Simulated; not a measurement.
# Zn2P2O7 (C2/m): the host for defect calculations

Before any defect goes in: Zn2P2O7 (C2/m) at rest, and how it screens a charge.

Program: an electronic-structure code. Level of theory: plane-wave PAW DFT, PBEsol; relaxation of the host's cell and atoms, in the first sound run; inputs show where later runs differ. Results are calculated unless marked as measured.

## (1) Starting point

It takes space group C2/m (No. 12, monoclinic). Conventional cell: a = 6.653 Å, b = 8.389 Å, c = 4.558 Å, α = 90.00°, β = 104.75°, γ = 90.00°. Zn has 6 O at 2.05 to 2.35 Å nearest. P has 4 O at 1.53 to 1.59 Å nearest. Nearest to O lie 1 P at 1.53 Å and 2 Zn at 2.05 to 2.35 Å. Nearest to O lie 1 P at 1.54 Å and 2 Zn at 2.09 Å. Nearest to O lie 2 P at 1.59 Å. Farther neighbours and most contacts between anions are not listed.

## (2) Host cell relaxation

Cell and atoms are relaxed together, until forces and stress fall under their thresholds.

Input file cell/input.yaml:

```yaml
crystal:
  lattice:
    - [3.326265, -4.194315, 0.0]
    - [3.326265, 4.194315, 0.0]
    - [-1.160289, 0.0, 4.408351]
  atoms:
    - { symbol: Zn, position: [0.309345, 0.690655, 0.5] }
    - { symbol: Zn, position: [0.690655, 0.309345, 0.5] }
    - { symbol: P, position: [0.785451, 0.785451, 0.092924] }
    - { symbol: P, position: [0.214549, 0.214549, 0.907076] }
    - { symbol: O, position: [0.626059, 0.930197, 0.277078] }
    - { symbol: O, position: [0.069803, 0.373941, 0.722922] }
    - { symbol: O, position: [0.373941, 0.069803, 0.722922] }
    - { symbol: O, position: [0.930197, 0.626059, 0.277078] }
    - { symbol: O, position: [0.380114, 0.380114, 0.21278] }
    - { symbol: O, position: [0.0, 0.0, 0.0] }
    - { symbol: O, position: [0.619886, 0.619886, 0.78722] }
basis:
  ecutwfc: 420
  xc_grid: 2
hamiltonian:
  xc: pbesol
kpoints:
  mp_grid: { grid: [6, 6, 6] }
scf:
  occupations: { method: fixed }
  max_iter: 100
relax:
  f_tol: 0.005
  max_steps: 60
  cell: {}
output:
  forces: true
  stress: true
checkpoint:
  write: "../cell.run"
  compress: false
  write_wavefunctions: false
  write_every: 100000
```

Launch:

```console
$ dft run input.yaml --threads 4 --pin off --max-ram 15073MiB --backend cpu --events-out ev --progress --plain --runs-dir out
```

Numbers of over 12 decimals in the logs are rounded to 6 here.

The program printed:

```text
[... repeated set-up lines and file paths are left out, and long positions are rounded to six places ...]
Engine: dft, aarch64-unknown-linux-gnu
Pseudopotentials: kind: paw
Pseudopotential: Zn, paw, valence charge 12, recommended cutoff 420 eV (normal), Zn.paw
Pseudopotential: P, paw, valence charge 5, recommended cutoff 420 eV (normal), P.paw
Pseudopotential: O, paw, valence charge 6, recommended cutoff 420 eV (normal), O.paw
Functional definition: PBEsol
  exchange = pbesol_x
  correlation = pbesol_c
Crystal: 11 atoms, lattice volume = 123.005 Å³
Basis set: ecut = 420 eV, 2403 PW (Γ), exchange–correlation on 72×72×64 points (8 copies of the dense FFT grid, shifted against one another)
Bands: 49, of which v1, the nominal top of the filled ones, is band 38 counted from 1 (37 counted from 0)
Symmetry: 4 space group operations
Space group: C2/m (ITA 12), of the structure as read, at distance tolerance 5.0e-5 Å
k-points: 68 of 216
Non-local potential: Zn, projectors of the file, l = 0: 2, l = 1: 2, l = 2: 3, l = 3: 1
Non-local potential: P, projectors of the file, l = 0: 2, l = 1: 2, l = 2: 2
Non-local potential: O, projectors of the file, l = 0: 2, l = 1: 2, l = 2: 1
PAW form: soft (Blöchl's): semilocal exchange-correlation on the pseudo side does not see the compensation charge
PAW frozen core: Zn, regenerated for the run's functional, and the local potential with it (the file was generated under x = pbe(κ = 0.804, μ = 0.219515), c = pbe(β = 0.066725))
PAW frozen core: P, regenerated for the run's functional, and the local potential with it (the file was generated under x = pbe(κ = 0.804, μ = 0.219515), c = pbe(β = 0.066725))
PAW frozen core: O, regenerated for the run's functional, and the local potential with it (the file was generated under x = pbe(κ = 0.804, μ = 0.219515), c = pbe(β = 0.066725))
PAW one-centre angular grid: Zn, 590 points (default); XC on 64 Gauss nodes
PAW one-centre angular grid: P, 110 points (default); XC on 64 Gauss nodes
PAW one-centre angular grid: O, 110 points (default); XC on 64 Gauss nodes
Initial density: superposition of atomic densities (neutral atoms: chi_scale 0, normalization atom), corrected by the library's trained network
Initial wavefunctions: pseudopotential atomic-orbital guess
Functional: x = pbesol(κ = 0.804, μ = 0.123457), c = pbesol(β = 0.046)
SCF iter   1: F=—  HF=-11972.146155 eV  |F-HF|=—  |Δ(HF+E_count)|=         —  Δρ=1.38e-2  dr2=1.71e-1  ethr=1.77e-3  ⟨swp⟩=5.1  Hψ=13752  notcnv=0  defer=590
preconditioner: auto → Resta (q_TF=auto, 2.518 Å⁻¹)  ε∞=4.7  [insulator: Δε(μ)=3.442 eV  Ē_g=15.133 eV  n_scr=32 (ndim 8)  ℏωp=29.2 eV  f_vac=0.067  ε∞_Penn≈4.7]
SCF iter   2: F=—  HF=-11972.096172 eV  |F-HF|=—  |Δ(HF+E_count)|=   5.00e-2  Δρ=1.96e-3  dr2=3.27e-3  ethr=2.26e-4  ⟨swp⟩=2.5  Hψ=5901  notcnv=0  defer=612
SCF iter   3: F=—  HF=-11972.096059 eV  |F-HF|=—  |Δ(HF+E_count)|=   1.13e-4  Δρ=1.09e-3  dr2=1.10e-3  ethr=4.30e-6  ⟨swp⟩=2.9  Hψ=5392  notcnv=0  defer=476
automatic band count: iteration 3 solves 47 bands in place of 49: the levels show a gap, and the empty bands left out lie too high to hold charge; the band table lists the bands solved (type scf.n_extra_bands for more)
SCF iter   4: F=—  HF=-11972.096215 eV  |F-HF|=—  |Δ(HF+E_count)|=   1.57e-4  Δρ=4.15e-4  dr2=1.40e-4  ethr=1.45e-6  ⟨swp⟩=2.5  Hψ=5642  notcnv=0  defer=475
SCF iter   5: F=—  HF=-11972.096192 eV  |F-HF|=—  |Δ(HF+E_count)|=   2.28e-5  Δρ=1.29e-4  dr2=1.71e-5  ethr=1.84e-7  ⟨swp⟩=2.0  Hψ=5177  notcnv=0  defer=457
SCF iter   6: F=—  HF=-11972.096271 eV  |F-HF|=—  |Δ(HF+E_count)|=   7.89e-5  Δρ=7.98e-5  dr2=5.20e-6  ethr=2.24e-8  ⟨swp⟩=2.0  Hψ=5204  notcnv=0  defer=434
SCF iter   7: F=—  HF=-11972.096275 eV  |F-HF|=—  |Δ(HF+E_count)|=   3.68e-6  Δρ=1.95e-5  dr2=3.76e-7  ethr=6.85e-9  ⟨swp⟩=2.0  Hψ=5171  notcnv=0  defer=422
SCF iter   8: F=-11972.096275 eV  HF=-11972.096275 eV  |F-HF|=2.73e-8  |Δ(HF+E_count)|=   3.02e-7  Δρ=7.67e-6  dr2=6.69e-8  ethr=1.32e-10  ⟨swp⟩=5.6  Hψ=12905  notcnv=0
SCF 1 converged in 8 iterations: F = -11972.096275 eV  dr2 = 6.69e-8
  greatest PAW one-centre occupation: 0.993 electrons in one spin orbital (limit 2), on the Zn atom at site 1 (counted from 0), in its partial waves of l = 2
relax step   1: F+E_penalty+E_count = -11972.09627537 eV  Δ(F+E_penalty+E_count) = +0.000e0 eV  max|allowed force component| = 1.578e-1 eV/Å  Δτ_max = 0.0000 Å  P = -4.564 GPa  Ω = 123.005 Å³  (8 SCF iters, dr2 threshold 1.00e-7 eV, accepted)
[... the SCF cycles and remarks between the steps are left out from here to the last step ...]
relax step   2: F+E_penalty+E_count = -11972.17451751 eV  Δ(F+E_penalty+E_count) = -7.824e-2 eV  max|allowed force component| = 5.603e-2 eV/Å  Δτ_max = 0.0168 Å  P = -1.771 GPa  Ω = 120.053 Å³  energy of the carried Pulay correction = +1.489e-2 eV  (7 SCF iters, dr2 threshold 1.10e-6 eV, accepted)
relax step   3: F+E_penalty+E_count = -11972.19184389 eV  Δ(F+E_penalty+E_count) = -1.733e-2 eV  max|allowed force component| = 3.300e-2 eV/Å  Δτ_max = 0.0088 Å  P = +0.015 GPa  Ω = 118.489 Å³  energy of the carried Pulay correction = +2.293e-2 eV  (6 SCF iters, dr2 threshold 1.10e-6 eV, accepted)
relax step   4: F+E_penalty+E_count = -11972.19171561 eV  Δ(F+E_penalty+E_count) = +1.283e-4 eV  max|allowed force component| = 1.790e-2 eV/Å  Δτ_max = 0.0023 Å  P = -0.014 GPa  Ω = 118.573 Å³  energy of the carried Pulay correction = +2.249e-2 eV  (5 SCF iters, dr2 threshold 6.81e-8 eV, accepted)
relax step   5: F+E_penalty+E_count = -11972.19138633 eV  Δ(F+E_penalty+E_count) = +3.293e-4 eV  max|allowed force component| = 7.826e-2 eV/Å  Δτ_max = 0.0031 Å  P = -0.022 GPa  Ω = 118.631 Å³  energy of the carried Pulay correction = +2.219e-2 eV  (6 SCF iters, dr2 threshold 2.00e-8 eV, rejected (line search))
relax step   6: F+E_penalty+E_count = -11972.19170604 eV  Δ(F+E_penalty+E_count) = +9.564e-6 eV  max|allowed force component| = 3.823e-3 eV/Å  Δτ_max = 0.0018 Å  P = +0.004 GPa  Ω = 118.595 Å³  energy of the carried Pulay correction = +2.238e-2 eV  (9 SCF iters, accepted)
relax step   7: F+E_penalty+E_count = -11972.17283185 eV  Δ(F+E_penalty+E_count) = +1.887e-2 eV  max|allowed force component| = 3.864e-3 eV/Å  Δτ_max = 0.0000 Å  P = -0.268 GPa  Ω = 118.595 Å³  stress off target by 2.96e-1 GPa  SCF on the basis re-selected at this cell (its energy is not comparable with the rows above)  (8 SCF iters)
relax step   8: F+E_penalty+E_count = -11972.17410964 eV  Δ(F+E_penalty+E_count) = -1.278e-3 eV  max|allowed force component| = 7.026e-3 eV/Å  Δτ_max = 0.0010 Å  P = +0.019 GPa  Ω = 118.383 Å³  energy of the carried Pulay correction = +1.100e-3 eV  (5 SCF iters, dr2 threshold 2.18e-7 eV, accepted)
relax step   9: F+E_penalty+E_count = -11972.17412158 eV  Δ(F+E_penalty+E_count) = -1.194e-5 eV  max|allowed force component| = 1.011e-3 eV/Å  Δτ_max = 0.0002 Å  P = -0.001 GPa  Ω = 118.381 Å³  energy of the carried Pulay correction = +1.109e-3 eV  (5 SCF iters, dr2 threshold 3.08e-9 eV, accepted)
iter 1 solved again at ethr=3.79e-7 eV; its pass at ethr=3.10e-3 eV (dr2=2.88e-4 eV) is discarded
SCF iter   1: F=—  HF=-11972.173134 eV  |F-HF|=—  |Δ(HF+E_count)|=         —  Δρ=1.57e-5  dr2=4.26e-8  ethr=3.79e-7  ⟨swp⟩=3.9  Hψ=22982  notcnv=0  defer=612
eigensolver tolerance schedule: the retry pair's looser diagonalisation over-reported the residual by 6746.20 of it (diagonalisation noise at 4.68 of the residual, at the tolerance the schedule requests for it); [...]
SCF iter   2: F=—  HF=-11972.173131 eV  |F-HF|=—  |Δ(HF+E_count)|=   3.49e-6  Δρ=8.85e-6  dr2=2.14e-8  ethr=5.61e-11  ⟨swp⟩=3.9  Hψ=8064  notcnv=0  defer=610
SCF iter   3: F=—  HF=-11972.173131 eV  |F-HF|=—  |Δ(HF+E_count)|=   1.21e-8  Δρ=3.50e-6  dr2=2.58e-9  ethr=2.82e-11  ⟨swp⟩=2.1  Hψ=4624  notcnv=0  defer=610
SCF iter   4: F=—  HF=-11972.173131 eV  |F-HF|=—  |Δ(HF+E_count)|=   2.71e-9  Δρ=6.65e-7  dr2=2.89e-10  ethr=3.39e-12  ⟨swp⟩=2.0  Hψ=5103  notcnv=0  defer=609
SCF iter   5: F=-11972.173131 eV  HF=-11972.173131 eV  |F-HF|=4.37e-11  |Δ(HF+E_count)|=  4.73e-11  Δρ=1.70e-7  dr2=4.04e-11  ethr=1.00e-12  ⟨swp⟩=5.1  Hψ=12128  notcnv=0
SCF 10 converged in 5 iterations: F = -11972.173131 eV  dr2 = 4.04e-11
relax step  10: F+E_penalty+E_count = -11972.17313063 eV  Δ(F+E_penalty+E_count) = +9.909e-4 eV  max|allowed force component| = 1.015e-3 eV/Å  Δτ_max = 0.0000 Å  P = -0.009 GPa  Ω = 118.381 Å³  stress off target by 1.24e-2 GPa  SCF on the basis re-selected at this cell (its energy is not comparable with the rows above)  (5 SCF iters)
basis re-selected at this cell: Δ(F+E_penalty+E_count) = +9.909e-4 eV, ΔP = -0.009 GPa vs the last step (what re-selecting the basis moved, of the pressure what is left beyond the Pulay correction that the steps carried, after the strain that the cell walked [...]
SCF converged after 5 iterations
Free energy (F): -11972.173131 eV
Harris-Foulkes:  -11972.173131 eV  (|F-HF|=4.37e-11)
Internal energy: -11972.173131 eV  (E = F + TS)
E sigma→0 (E₀):  -11972.173131 eV
Fermi energy:    6.091520 eV
--- Per-component energies (eV) ---
  E_band       = -51.389004
  E_kinetic    = 1658.301786
  E_local      = -6356.776781  (includes V_loc(G=0)·N_el)
  E_nonlocal   = 1647.937904
  E_hartree    = 2484.802625
  E_xc         = -904.207819
  E_vxc        = -882.335706  (∫ρ·V_xc dr)
  E_paw        = -5775.690489  (= ΣΔE_a)
  E_vpaw       = -1088.137895  (= ΣTr[D̂ρ^β])
  E_aug_tail   = 0.016735  (compensation charges beyond the density's cutoff)
  E_ewald      = -4728.491008
  E_core_change = 1.933917  (= ΣΔE_core)
  E_smearing   = -0.000000  (= −TS)
  E_closure    = -0.000000  (closes the sum)
  Σ components = -11972.173131   (vs F -11972.173131, Δ=0.00e0)
--- Forces (eV/Å), atoms counted from 1 ---
  atom   1  Zn     0.00000000     0.00074324    -0.00000000
  atom   2  Zn     0.00000000    -0.00074324     0.00000000
  atom   3  P     -0.00082058    -0.00000000    -0.00042625
  atom   4  P      0.00082058     0.00000000     0.00042625
  atom   5  O      0.00010487    -0.00101470    -0.00031238
  atom   6  O     -0.00010487    -0.00101470     0.00031238
  atom   7  O     -0.00010487     0.00101470     0.00031238
  atom   8  O      0.00010487     0.00101470    -0.00031238
  atom   9  O     -0.00028556    -0.00000000    -0.00054425
  atom  10  O      0.00000000     0.00000000     0.00000000
  atom  11  O      0.00028556     0.00000000     0.00054425
  max |Σ_I F_I| component: 5.42e-20 eV/Å
--- Stress (GPa, compression-positive) ---
       -0.011294      -0.000000      -0.000267
       -0.000000      -0.012356      -0.000000
       -0.000249      -0.000000      -0.003948
  P = ⅓ Tr σ = -0.0092 GPa (-0.092 kbar)
--- Relaxed structure (8 steps of the walk, 7 accepted, 2 SCFs on fresh bases) ---
  F+E_penalty+E_count = -11972.17313063 eV   max|allowed force component| = 1.015e-3 eV/Å   (the final SCF, on the basis selected at the relaxed cell)
  cell:  # Å, volume = 118.3808 Å³
    - [3.278680, -4.133546, -0.00397297]
    - [3.278680, 4.133546, -0.00397297]
    - [-1.148955, 0.0, 4.368859]
  atoms:
    - { symbol: Zn, position: [0.309123, 0.690877, 0.500000] }
    - { symbol: Zn, position: [0.690877, 0.309123, 0.500000] }
    - { symbol: P, position: [0.783219, 0.783219, 0.093368] }
    - { symbol: P, position: [0.216781, 0.216781, 0.906632] }
    - { symbol: O, position: [0.622497, 0.930558, 0.278655] }
    - { symbol: O, position: [0.069442, 0.377503, 0.721345] }
    - { symbol: O, position: [0.377503, 0.069442, 0.721345] }
    - { symbol: O, position: [0.930558, 0.622497, 0.278655] }
    - { symbol: O, position: [0.383956, 0.383956, 0.214687] }
    - { symbol: O, position: [0, 0, 0] }
    - { symbol: O, position: [0.616044, 0.616044, 0.785313] }
```

Elapsed: 45 s, on 4 threads of Arm Neoverse V2, shared host; peak memory 0.67 GiB.

The steps of the relaxation:

| step | energy less that of the first step (eV) | largest force component (eV/Å) | pressure (GPa) | volume (Å³) |
| --- | --- | --- | --- | --- |
| 1 | 0.0000 | 0.1578 | -4.56 | 123.01 |
| 2 | -0.0782 | 0.0560 | -1.77 | 120.05 |
| 3 | -0.0956 | 0.0330 | 0.01 | 118.49 |
| 4 | -0.0954 | 0.0179 | -0.01 | 118.57 |
| 5 | -0.0951 | 0.0783 | -0.02 | 118.63 |
| 6 | -0.0954 | 0.0038 | 0.00 | 118.59 |
| 7 | -0.0766 | 0.0039 | -0.27 | 118.59 |
| 8 | -0.0778 | 0.0070 | 0.02 | 118.38 |
| 9 | -0.0778 | 0.0010 | 0.00 | 118.38 |
| 10* | -0.0769 | 0.0010 | -0.01 | 118.38 |

Relaxation steps marked * repeat the geometry before them on a plane-wave basis chosen anew for their cell, so energy and pressure can jump there. The log counts 2 steps on a newly chosen plane-wave basis, not all of them marked here; energy and pressure can jump at such steps. Relaxation step 5 was tried and not accepted.

Forces are held to the 4 operations that the run works with; a distortion that breaks them can't arise in this run.

| cell as run | before | after | change |
| --- | --- | --- | --- |
| a (Å) | 5.353 | 5.276 | -1.4 % |
| b (Å) | 5.353 | 5.276 | -1.4 % |
| c (Å) | 4.558 | 4.517 | -0.9 % |
| α (°) | 99.10 | 99.14 | +0.0 % |
| β (°) | 99.10 | 99.14 | +0.0 % |
| γ (°) | 103.17 | 103.16 | -0.0 % |
| volume (Å³/atom) | 11.18 | 10.76 | -3.8 % |

The atoms that moved most (Å, as changes of fractional coordinates times the final cell):

| atom | dx | dy | dz | length |
| --- | --- | --- | --- | --- |
| O9 | 0.023 | 0.000 | 0.008 | 0.024 |
| O11 | -0.023 | 0.000 | -0.008 | 0.024 |
| O5 | -0.012 | 0.016 | 0.007 | 0.021 |
| O8 | -0.012 | -0.016 | 0.007 | 0.021 |
| O6 | 0.012 | 0.016 | -0.007 | 0.021 |
| O7 | 0.012 | -0.016 | -0.007 | 0.021 |
| P4 | 0.015 | 0.000 | -0.002 | 0.015 |
| P3 | -0.015 | 0.000 | 0.002 | 0.015 |

Numbers from this step:

| Property | Result |
| --- | --- |
| pressure | -0.009199 GPa |

The relaxation ends with a largest force component of 0.0010 eV/Å and a pressure of -0.01 GPa.

[end of part 1 of 4]

[Logs are printed without paths, hosts, clocks, repeated set-up lines and the standing remarks that a program may print on its own settings, such as how far it seeks lower states.]

[Hosts, paths, dates, database ids (printed as entryN), source tags and the programs' standing remarks are cut or masked in the printed files.]

[Runs of the host that timed out are not shown.]

[For some hosts the program warned that the k-mesh of the response run may be too coarse for force constants and the static dielectric constant; such warnings are not always shown.]
